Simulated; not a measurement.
## HfS2 monolayer (1T): energy less the reference against strain, fitted and tested on a withheld row

System: HfS2 monolayer (1T), 1 Hf and 2 S in the cell. From the study “HfS2 monolayer (1T): modes against uniaxial strain along a, the zigzag direction, with the width clamped”.

Method: DFT PBE, scalar-relativistic, plane waves, PAW; PAW set soft_1. Settings shared by all rows: cutoff 420 eV, 9×9×1 k-mesh. The width is clamped, so the contraction across the strain that a free sheet shows is left out. Spin-orbit coupling is left out, which can matter for the heavy elements here. The starting cell was built on a prototype and not taken from a measurement. Only the zone centre was solved, so an instability at another wavevector cannot show here.

Energies are extrapolated to zero smearing, and E0 is that at rest; the cell is clamped and the atoms are relaxed.

The table, with one value held back:

```
strain (%)  energy less the reference (meV/atom)
        -3                                  9.16
        -2                                  3.99
        -1                                  0.97
         0                                  0.00
         1                                  0.94
         2                                  3.69
         3                                     ?
         4                                 14.22
         5                                 21.82
```

**Question.** Fit the rows given and predict the energy less the reference at strain = 3 %.

**Law.** Counted from rest, the energy starts with the square of the strain, and a cubic term holds the first anharmonic part. In symbols, E = c2 x² + c3 x³, x in %, with energy less the reference in meV/atom.

**Fit.** Least squares on 7 rows gives c2 = 0.96245 and c3 = -0.018051.

```
strain (%)  computed     fit  computed − fit
        -3      9.16   9.149           0.011
        -2      3.99   3.994          -0.004
        -1      0.97   0.981          -0.011
         1      0.94   0.944          -0.004
         2      3.69   3.705          -0.015
         4     14.22  14.244          -0.024
         5     21.82  21.805           0.015
```

The cubic term is negative, so stretching costs less than compression of the same size.

**Prediction.** At strain = 3 % the law predicts 8.175 meV/atom. The computed value is 8.15 meV/atom, 0.025 below the prediction. The row lies between fitted rows, so this is an interpolation. The miss is 1.8 times the rms residual of the fit, 0.014.

Wall times in the study that this comes from, which may hold more runs than are used here (PBE, HfS2, 3 atoms, k-mesh 9×9×1, cutoff 420 eV), all on 4 threads of Arm Neoverse V2, shared host:

| run | runs | wall time |
| --- | --- | --- |
| cell relaxation | 2 | 6 to 7.9 s each |
| DFPT phonons | 9 | 35 to 66 s each |
| relaxation of atoms | 8 | 11 to 16 s each |

[Logs are printed without paths, hosts, clocks, repeated set-up lines and the standing remarks that a program may print on its own settings, such as how far it seeks lower states.]

[Hosts, paths, dates, database ids (printed as entryN), source tags and the programs' standing remarks are cut or masked in the printed files.]
